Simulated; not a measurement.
# PbI2 (model cell, started as fluorite), mode at q = (0, -0.5, -0.5) of 19.5i cm⁻¹, pattern of space group no. 137: energy from the parent against largest atomic shift, fitted and tested on a withheld row

System: PbI2 (model cell, started as fluorite), mode at q = (0, -0.5, -0.5) of 19.5i cm⁻¹, pattern of space group no. 137, 2 Pb and 4 I in the cell. Cell as run: a = 5.508, b = 5.508, c = 7.790 Å, angles 90.0, 90.0, 90.0°, 6 atoms. From the study “PbI2 (model cell, started as fluorite): a soft mode frozen in”.

Method: DFT PBEsol, scalar-relativistic, plane waves, PAW; PAW set soft_1. Settings shared by all rows: cutoff 420 eV. Each path keeps the symmetry of its pattern, so a lower phase may lie along a pattern not tried. An optical mode within 15 cm⁻¹ of zero is at the mercy of small errors in the force constants, and even its sign is uncertain. Spin-orbit coupling is left out, which can matter for the heavy elements here. The starting cell was built on a prototype and not taken from a measurement, so the phase need not exist.

Results; the value marked ? is withheld:

| largest atomic shift (Å) | energy from the parent (meV/atom) |
| --- | --- |
| 0 | 0.00 |
| 0.04 | -0.12 |
| 0.08 | -0.42 |
| 0.14 | -1.02 |
| 0.22 | -1.26 |
| 0.32 | 1.37 |
| 0.45 | ? |

Q: Fit the rows given and predict the energy from the parent at largest atomic shift = 0.45 Å.

**Law.** Measured from the parent, where it is zero, the energy is expanded in even powers of the amplitude, as for a mode whose two signs are alike. In symbols, E = c2 u² + c4 u⁴ + c6 u⁶, with energy from the parent in meV/atom.

**Fit.** Least squares on 5 rows gives c2 = -71.9793, c4 = 1053.43 and c6 = -2147.07.

| largest atomic shift (Å) | computed | fit | computed − fit |
| --- | --- | --- | --- |
| 0.04 | -0.12 | -0.112 | -0.008 |
| 0.08 | -0.42 | -0.418 | -0.002 |
| 0.14 | -1.02 | -1.022 | 0.002 |
| 0.22 | -1.26 | -1.260 | 0.000 |
| 0.32 | 1.37 | 1.370 | 0.000 |

The quadratic term is negative, so the parent is unstable along this mode; the fit's minimum lies at u = 0.197 Å, 1.33 meV/atom down.

**Prediction.** At largest atomic shift = 0.45 Å the law predicts 10.793 meV/atom. The computed value is 13.46 meV/atom, 2.667 above the prediction (24.7 % of it). The row lies beyond the fitted rows, so this is an extrapolation. The miss is 740 times the rms residual of the fit, 0.004.

So the prediction fails: the law follows the fitted rows but not this one.

Measured cost of this study's runs, whether or not they are used above (PBEsol, PbI2, cutoff 420 eV), all on 4 threads of Arm Neoverse V1, shared host:

| run | atoms | k-mesh | q-mesh | runs | wall time |
| --- | --- | --- | --- | --- | --- |
| SCF | 3 | 4×4×4 | – | 1 | 0.79 s |
| cell relaxation | 3 | 6×6×6 | – | 2 | 2.5 to 5.2 s each |
| cell relaxation | 3 | 8×8×8 | – | 1 | 5.2 s |
| DFPT phonons and Raman tensors | 3 | 8×8×8 | – | 1 | 6.2 min |
| DFPT phonons | 3 | 8×8×8 | 4×4×4 | 1 | 7.9 min |
| SCF | 6 | 4×4×4 | – | 7 | 3.6 to 3.9 s each |

[Hosts, paths, dates, database ids (printed as entryN), source tags and the programs' standing remarks are cut or masked in the printed files.]
